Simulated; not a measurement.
# ZrPbO3 in I4/mcm, a phase reached by a soft mode: following an unstable mode, part 3 of 3

Which phase does ZrPbO3 in I4/mcm, a phase reached by a soft mode fall into along its unstable mode, and how much energy does it gain?

DFT LDA, scalar-relativistic, plane waves, PAW; PAW set soft_1.

So far. Step 5 (Energy along the mode, all amplitudes (two of the runs …): The lowest of the steps tried is at 0.22 Å, 3.52 meV/atom below the parent; the bottom of the well need not coincide with a step. Step 7 (The new phase in its own primitive cell): The largest force component left is 0.40 meV/Å and the pressure is 0.000 GPa, within the tolerances set. The cell now holds 13.60 Å³/atom.

The structure was built from a prototype and need not be the compound's stable phase.

## (8) Modes of the new phase

A relaxed structure may still be a saddle point, so its zone-centre modes are computed. The response to a homogeneous field gives the Born charges and the dielectric tensor.

input.yaml reads:

```yaml
crystal:
  lattice:
    - [-2.8856125999, 4.0428159524, 2.9145769607]
    - [2.8856125999, -4.0428159524, 2.9145769607]
    - [2.8856125999, 4.0428159524, -2.9145769607]
  atoms:
    - { symbol: Pb, position: [0.2320841919, 0.9820841919, 0.25] }
    - { symbol: Pb, position: [0.7679158081, 0.0179158081, 0.75] }
    - { symbol: Zr, position: [0.5, 0.5, 0.0] }
    - { symbol: Zr, position: [0.0, 0.5, 0.5] }
    - { symbol: O, position: [0.2023440045, 0.5, 0.2023440045] }
    - { symbol: O, position: [0.7976559955, 0.5, 0.7976559955] }
    - { symbol: O, position: [0.2023440045, 0.0, 0.7023440045] }
    - { symbol: O, position: [0.7976559955, 0.0, 0.2976559955] }
    - { symbol: O, position: [0.670093688, 0.420093688, 0.25] }
    - { symbol: O, position: [0.329906312, 0.579906312, 0.75] }
kpoints:
  mp_grid: { grid: [8, 8, 8] }
hamiltonian:
  xc: lda
  pseudopotentials: { kind: paw, paw: { folder: soft_1 }, xc_functional: pbe }
scf:
  occupations: { method: fixed }
output:
  eigenvalues: true
phonons:
  method: dfpt
  dielectric: true
  rigid_motions: translations
```

The run is started by

```bash
dft run input.yaml --threads 4 --pin off --max-ram 16384MiB --backend cpu --events-out ev --progress --plain --runs-dir out
```

Numbers of over 12 decimals in the logs are rounded to 6 here.

What it wrote:

```text
[...]
Crystal: 10 atoms, lattice volume = 136.006 Å³
Basis set: ecut = 420 eV, 2681 PW (Γ), exchange–correlation on 80×80×80 points (8 copies of the dense FFT grid, shifted against one another)
Bands: 54, of which v1, the nominal top of the filled ones, is band 44 counted from 1 (43 counted from 0)
Symmetry: 8 space group operations
k-points: 260 of 512 (irreducible under 1 space group operation, time reversal used)
[...]
SCF iter   1: F=—  HF=-34707.213673 eV  |F-HF|=—  |Δ(HF+E_count)|=         —  Δρ=5.34e-2  dr2=6.19e0  ethr=3.10e-3  ⟨swp⟩=5.0  Hψ=44982  notcnv=0  defer=1856
[...]
SCF iter  11: F=-34705.058319 eV  HF=-34705.058319 eV  |F-HF|=2.18e-11  |Δ(HF+E_count)|=  2.18e-10  Δρ=2.05e-7  dr2=5.53e-11  ethr=1.00e-12  ⟨swp⟩=15.1  Hψ=99614  notcnv=0
SCF 1 converged in 11 iterations: F = -34705.058319 eV  dr2 = 5.53e-11
[...]
NSCF: frozen V_eff on 4 k-points
[...]
Bands: 45, of which v1, the nominal top of the filled ones, is band 44 counted from 1 (43 counted from 0)
k-points: 94 of 512
[...]
Eigensolver: Dense (94 Hₖ)
SCF iter   1: F=—  HF=-34704.924278 eV  |F-HF|=—  |Δ(HF+E_count)|=         —  Δρ=5.19e-4  dr2=9.36e-5  ethr=1.00e-1
[...]
SCF iter   5: F=-34704.924319 eV  HF=-34704.924319 eV  |F-HF|=9.43e-9  |Δ(HF+E_count)|=   2.91e-8  Δρ=3.40e-6  dr2=1.23e-8  ethr=1.20e-10
SCF 1 converged in 5 iterations: F = -34704.924319 eV  dr2 = 1.23e-8
[...]
SCF converged after 11 iterations
Free energy (F): -34705.058319 eV
[...]
Internal energy: -34705.058319 eV  (E = F + TS)
E sigma→0 (E₀):  -34705.058319 eV
Fermi energy:    10.558070 eV
[...]
--- Band table (eV; the first three rows and the last of 260) ---
  k-point 0: bands = [... 40 lower, 9.5792, 9.6000, 9.7333, 9.8271, 13.5492, 13.8164, 13.8446, 16.2093, ... 6 higher]
  k-point 1: bands = [... 40 lower, 9.5468, 9.5759, 9.7300, 9.9169, 13.7188, 13.9680, 13.9701, 15.9214, ... 6 higher]
  k-point 2: bands = [... 40 lower, 9.3648, 9.5252, 9.7767, 9.9791, 14.1056, 14.2575, 14.2804, 15.0345, ... 6 higher]
  k-point 259: bands = [... 40 lower, 9.3631, 9.3809, 9.5471, 10.4172, 12.5715, 13.6068, 15.1255, 15.2519, ... 6 higher]
[...]
ASR residual: 6.467e-5 → 0.000e0 eV/Å²; symmetrization residual: 6.284e-6 eV/Å²
[...]
ε∞ (high-frequency dielectric tensor):
        6.483546     0.000000     0.000000
        0.000000     6.619933     0.000000
        0.000000     0.000000     6.644527
[...]
Born effective charges Z* (e; rows j = field, columns β = displacement):
    site 0:
         3.71666   -0.00000    0.00000
         0.00000    3.20912    0.00000
        -0.00000    0.00000    3.90431
    site 1:
         3.71666   -0.00000    0.00000
         0.00000    3.20912    0.00000
        -0.00000    0.00000    3.90431
    site 2:
         5.65981   -0.00000    0.00000
         0.00000    6.34292    0.42971
        -0.00000    0.26961    5.95339
    site 3:
         5.65981   -0.00000    0.00000
         0.00000    6.34292   -0.42971
        -0.00000   -0.26961    5.95339
    site 4:
        -3.60456    0.00000    0.89890
         0.00000   -2.43043    0.00000
         1.01474    0.00000   -3.55644
    site 5:
        -3.60456   -0.00000    0.89890
         0.00000   -2.43043    0.00000
         1.01474    0.00000   -3.55644
    site 6:
        -3.60456    0.00000   -0.89890
         0.00000   -2.43043   -0.00000
        -1.01474    0.00000   -3.55644
    site 7:
        -3.60456   -0.00000   -0.89890
        -0.00000   -2.43043   -0.00000
        -1.01474    0.00000   -3.55644
    site 8:
        -2.16736   -0.00000    0.00000
         0.00000   -4.69118    0.00000
        -0.00000    0.00000   -2.74483
    site 9:
        -2.16736   -0.00000    0.00000
         0.00000   -4.69118    0.00000
        -0.00000    0.00000   -2.74483
  Z* charge neutrality: 1.855e-2 e pre-enforcement
[...]
optical modes at Γ without the LO–TO term, one row a degenerate level:
      ω (cm⁻¹)  modes    IR ((D/Å)²/amu)
        -57.12      1            35.5520
         47.85      1             0.0000
         73.19      1             0.0000
         77.19      1            29.6258
         78.74      1             0.0000
         94.04      1            18.3785
        109.85      1             0.0000
[...]
optical modes at Γ + LO–TO along q̂ = [1.0000, 0.0000, 0.0000]:
      ω (cm⁻¹)  modes    IR ((D/Å)²/amu)
[...]
optical modes at Γ + LO–TO along q̂ = [0.0000, 1.0000, 0.0000]:
      ω (cm⁻¹)  modes    IR ((D/Å)²/amu)
[...]
optical modes at Γ + LO–TO along q̂ = [0.0000, 0.0000, 1.0000]:
      ω (cm⁻¹)  modes    IR ((D/Å)²/amu)
[...]
295.29      1             6.7125
        297.06      1             1.2812
        303.14      1             0.0000
        307.61      1             0.0000
        343.46      1             0.0000
        388.70      1            18.3363
        477.96      1            39.1282
        484.88      1            40.1682
        554.81      1             0.0000
        556.13      1             0.0000
        658.78      1           101.6513
        784.28      1             0.0000
```

Wall time 21 min (4 threads of Arm Neoverse V1, shared host); peak memory 7.4 GiB.

This step gave:

| Quantity | Value |
| --- | --- |
| sum-rule residual before enforcement | 6.47e-5 eV/Å² |
| miss of the charge sum rule | 0.01855 e |
| estimated error of the dielectric tensor | 0.02307 |
| estimated error of the Born charges | 0.02598 e |
| point group | mmm |
| highest optical mode at the zone centre (no LO-TO term) | 784.3 cm⁻¹ |
| lowest optical zone-centre mode | -57.12 cm⁻¹ |
| mean high-frequency dielectric constant | 6.583 |
| largest Born charge (third of the trace) | 5.985 e |
| top of the zone-centre spectrum with the field | 784.3 cm⁻¹ |

Without the LO-TO term. Patterns of degenerate modes are one choice out of their space. Modes at Γ, with each element's share of the kinetic energy (negative means imaginary):

| mode | frequency (cm⁻¹) | symmetry | Pb % | Zr % | O % |
| --- | --- | --- | --- | --- | --- |
| 1 | -57.1 | B3u | 30 | 9 | 61 |
| 2 | 0.0 | acoustic | 60 | 26 | 14 |
| 3 | 0.0 | acoustic | 60 | 26 | 14 |
| 4 | 0.0 | acoustic | 60 | 26 | 14 |
| 5 | 47.9 | B2g | 92 | 0 | 8 |
| 6 | 73.2 | B3g | 99 | 0 | 1 |
| 7 | 77.2 | B1u | 36 | 18 | 47 |
| 8 | 78.7 | Ag | 99 | 0 | 1 |
| 9 | 94.0 | B2u | 37 | 24 | 39 |
| 10 | 109.8 | B1g | 0 | 0 | 100 |
| 11 | 142.6 | B2g | 6 | 0 | 94 |
| 12 | 156.3 | B3u | 0 | 1 | 99 |
| 13 | 173.2 | B3u | 10 | 60 | 30 |
| 14 | 174.9 | B2u | 2 | 51 | 48 |
| 15 | 182.6 | B1u | 4 | 59 | 37 |
| 16 | 217.9 | Au | 0 | 3 | 97 |
| 17 | 262.4 | Ag | 0 | 0 | 100 |
| 18 | 272.7 | B1u | 0 | 31 | 69 |
| 19 | 279.6 | Au | 0 | 97 | 3 |
| 20 | 295.3 | B2u | 1 | 96 | 3 |
| 21 | 303.1 | B3g | 1 | 0 | 99 |
| 22 | 307.6 | B2g | 2 | 0 | 98 |
| 23 | 308.6 | B1u | 0 | 63 | 37 |
| 24 | 343.5 | Ag | 1 | 0 | 99 |
| 25 | 478.0 | B2u | 0 | 3 | 97 |
| 26 | 484.9 | B3u | 0 | 4 | 96 |
| 27 | 513.6 | B1u | 0 | 3 | 97 |
| 28 | 554.8 | B3g | 0 | 0 | 100 |
| 29 | 556.1 | B1g | 0 | 0 | 100 |
| 30 | 784.3 | B3g | 0 | 0 | 100 |

Optical modes at the zone centre, without and with the macroscopic field of the longitudinal modes; each column is sorted by frequency, so a row need not hold one and the same mode. Modes with and without the field, by row:

| rank among optical modes | no field (cm⁻¹) | q along (1, 0, 0) (cm⁻¹) | q along (0, 1, 0) (cm⁻¹) | q along (0, 0, 1) (cm⁻¹) |
| --- | --- | --- | --- | --- |
| 1 | -57.1 | 47.9 | -57.1 | -57.1 |
| 2 | 47.9 | 73.2 | 47.9 | 47.9 |
| 3 | 73.2 | 77.2 | 73.2 | 73.2 |
| 4 | 77.2 | 78.7 | 77.2 | 78.7 |
| 5 | 78.7 | 94 | 78.7 | 94 |
| 6 | 94 | 102.2 | 109.8 | 109.8 |
| 7 | 109.8 | 109.8 | 116.1 | 121.8 |
| 8 | 142.6 | 142.6 | 142.6 | 142.6 |
| 9 | 156.3 | 159.5 | 156.3 | 156.3 |
| 10 | 173.2 | 174.9 | 173.2 | 173.2 |
| 11 | 174.9 | 182.6 | 182.6 | 174.9 |
| 12 | 182.6 | 217.9 | 217.9 | 217.9 |
| 13 | 217.9 | 262.4 | 262.4 | 262.4 |
| 14 | 262.4 | 272.7 | 272.7 | 269 |
| 15 | 272.7 | 279.6 | 279.6 | 279.6 |
| 16 | 279.6 | 295.3 | 279.9 | 295.3 |
| 17 | 295.3 | 303.1 | 303.1 | 297.1 |
| 18 | 303.1 | 307.6 | 307.6 | 303.1 |
| 19 | 307.6 | 308.6 | 308.6 | 307.6 |
| 20 | 308.6 | 336.3 | 343.5 | 343.5 |
| 21 | 343.5 | 343.5 | 365.7 | 388.7 |
| 22 | 478 | 478 | 484.9 | 478 |
| 23 | 484.9 | 513.6 | 513.6 | 484.9 |
| 24 | 513.6 | 554.8 | 554.8 | 554.8 |
| 25 | 554.8 | 556.1 | 556.1 | 556.1 |
| 26 | 556.1 | 639.7 | 643.8 | 658.8 |
| 27 | 784.3 | 784.3 | 784.3 | 784.3 |

Born charge (rows field, columns displacement) (e), principal values of the symmetric part by kind of site:

| atom | atoms with these values | low | middle | high | mean |
| --- | --- | --- | --- | --- | --- |
| Pb1 | 2 | 3.21 | 3.72 | 3.90 | 3.61 |
| Zr3 | 2 | 5.66 | 5.75 | 6.55 | 5.99 |
| O5 | 4 | -4.54 | -2.62 | -2.43 | -3.20 |
| O9 | 2 | -4.69 | -2.74 | -2.17 | -3.20 |

In full for O5:

```
-3.60  0.00  0.90
 0.00 -2.43  0.00
 1.01  0.00 -3.56
```

High-frequency dielectric tensor:

```
6.48 0.00 0.00
0.00 6.62 0.00
0.00 0.00 6.64
```

Transverse modes; imaginary modes are left out. Infrared lines, with heights relative to the strongest:

| position (cm⁻¹) | relative intensity |
| --- | --- |
| 48 | 0.0 |
| 73 | 0.0 |
| 77 | 53 |
| 79 | 0.0 |
| 94 | 33 |
| 110 | 0.0 |
| 143 | 0.0 |
| 156 | 11 |
| 173 | 55 |
| 175 | 100 |
| 183 | 88 |
| 218 | 0.0 |
| 262 | 0.0 |
| 273 | 3.1 |
| 280 | 0.0 |
| 295 | 12 |
| 303 | 0.0 |
| 308 | 0.0 |
| 309 | 9.4 |
| 344 | 0.0 |
| 478 | 70 |
| 485 | 72 |
| 514 | 64 |
| 555 | 0.0 |
| 556 | 0.0 |
| 784 | 0.0 |

Before it was imposed, the acoustic sum rule was missed by 6.5e-5 eV/Å² and the charge sum rule by 0.019 e. Small misses are needed for a sound result but don't prove that mesh and cutoff are converged. The lowest optical mode is imaginary, 57.1i cm⁻¹, so the energy falls along it.

## (9) The phases reached

The phases reached along the modes that were followed are set side by side.

Energies are those of the first relaxation, on the mesh of the frozen mode; space group, volume and gap are those of the last relaxation. Phases, by row:

| mode frozen in | space group | energy from parent (meV/atom) | volume (Å³/atom) | gap on mesh (eV) | lowest zone-centre optical mode (cm⁻¹) | largest shift (Å) |
| --- | --- | --- | --- | --- | --- | --- |
| parent | I4/mcm | 0 | 13.59 | 2.013 | – | – |
| q = (0, 0, 0), 101i cm⁻¹ | C2/c | -6.56 | 13.6 | 2.396 | -79.2 | 0.327 |
| q = (0, 0, 0), 101i cm⁻¹ | Imma | -9.81 | 13.6 | 2.013 | -57.1 | 0.385 |

## (10) Results

| Quantity | Value |
| --- | --- |
| unstable mode of the parent | q = (0, 0, 0), 101i cm⁻¹ |
| depth at the lowest point sampled | 3.52 meV/atom |
| largest atomic shift at that point | 0.22 Å |
| space group reached (within 0.01 Å) | Imma |
| energy gained over the parent (first relaxation, on the mesh of the frozen mode) | 9.81 meV/atom |
| volume per atom, phase reached | 13.6 Å³ |
| gap on the k-mesh, phase reached | 2.01 eV |
| lowest optical zone-centre mode, phase reached | -57.1 cm⁻¹ |
| highest optical mode at the zone centre (no LO-TO term), phase reached | 784 cm⁻¹ |

In words: Along this mode the structure falls into Imma, 9.81 meV/atom below the parent. At the parent's cell the well is 3.524 meV/atom deep on the steps tried, with its lowest point at a shift of 0.22 Å. Relaxing atoms and cell changes the gain by +6.29 meV/atom against the lowest step (energies at zero smearing). Most of the total comes from this relaxation. The new phase still has an imaginary mode at the zone centre of its cell, so it is a saddle point on the way to a lower structure. Of the 2 patterns followed to their end from this parent, this one reaches the lowest energy. Each path keeps the symmetry of its pattern, so a lower phase may lie along a pattern not tried. Spin-orbit coupling is left out, which can matter for the heavy elements here. The PAW files were made for PBE and serve the other functionals too. The starting cell was built on a prototype and not taken from a measurement, so the phase need not exist.

[Logs are printed without paths, hosts, clocks, repeated set-up lines and the standing remarks that a program may print on its own settings, such as how far it seeks lower states.]

[Hosts, paths, dates, database ids (printed as entryN), source tags and the programs' standing remarks are cut or masked in the printed files.]
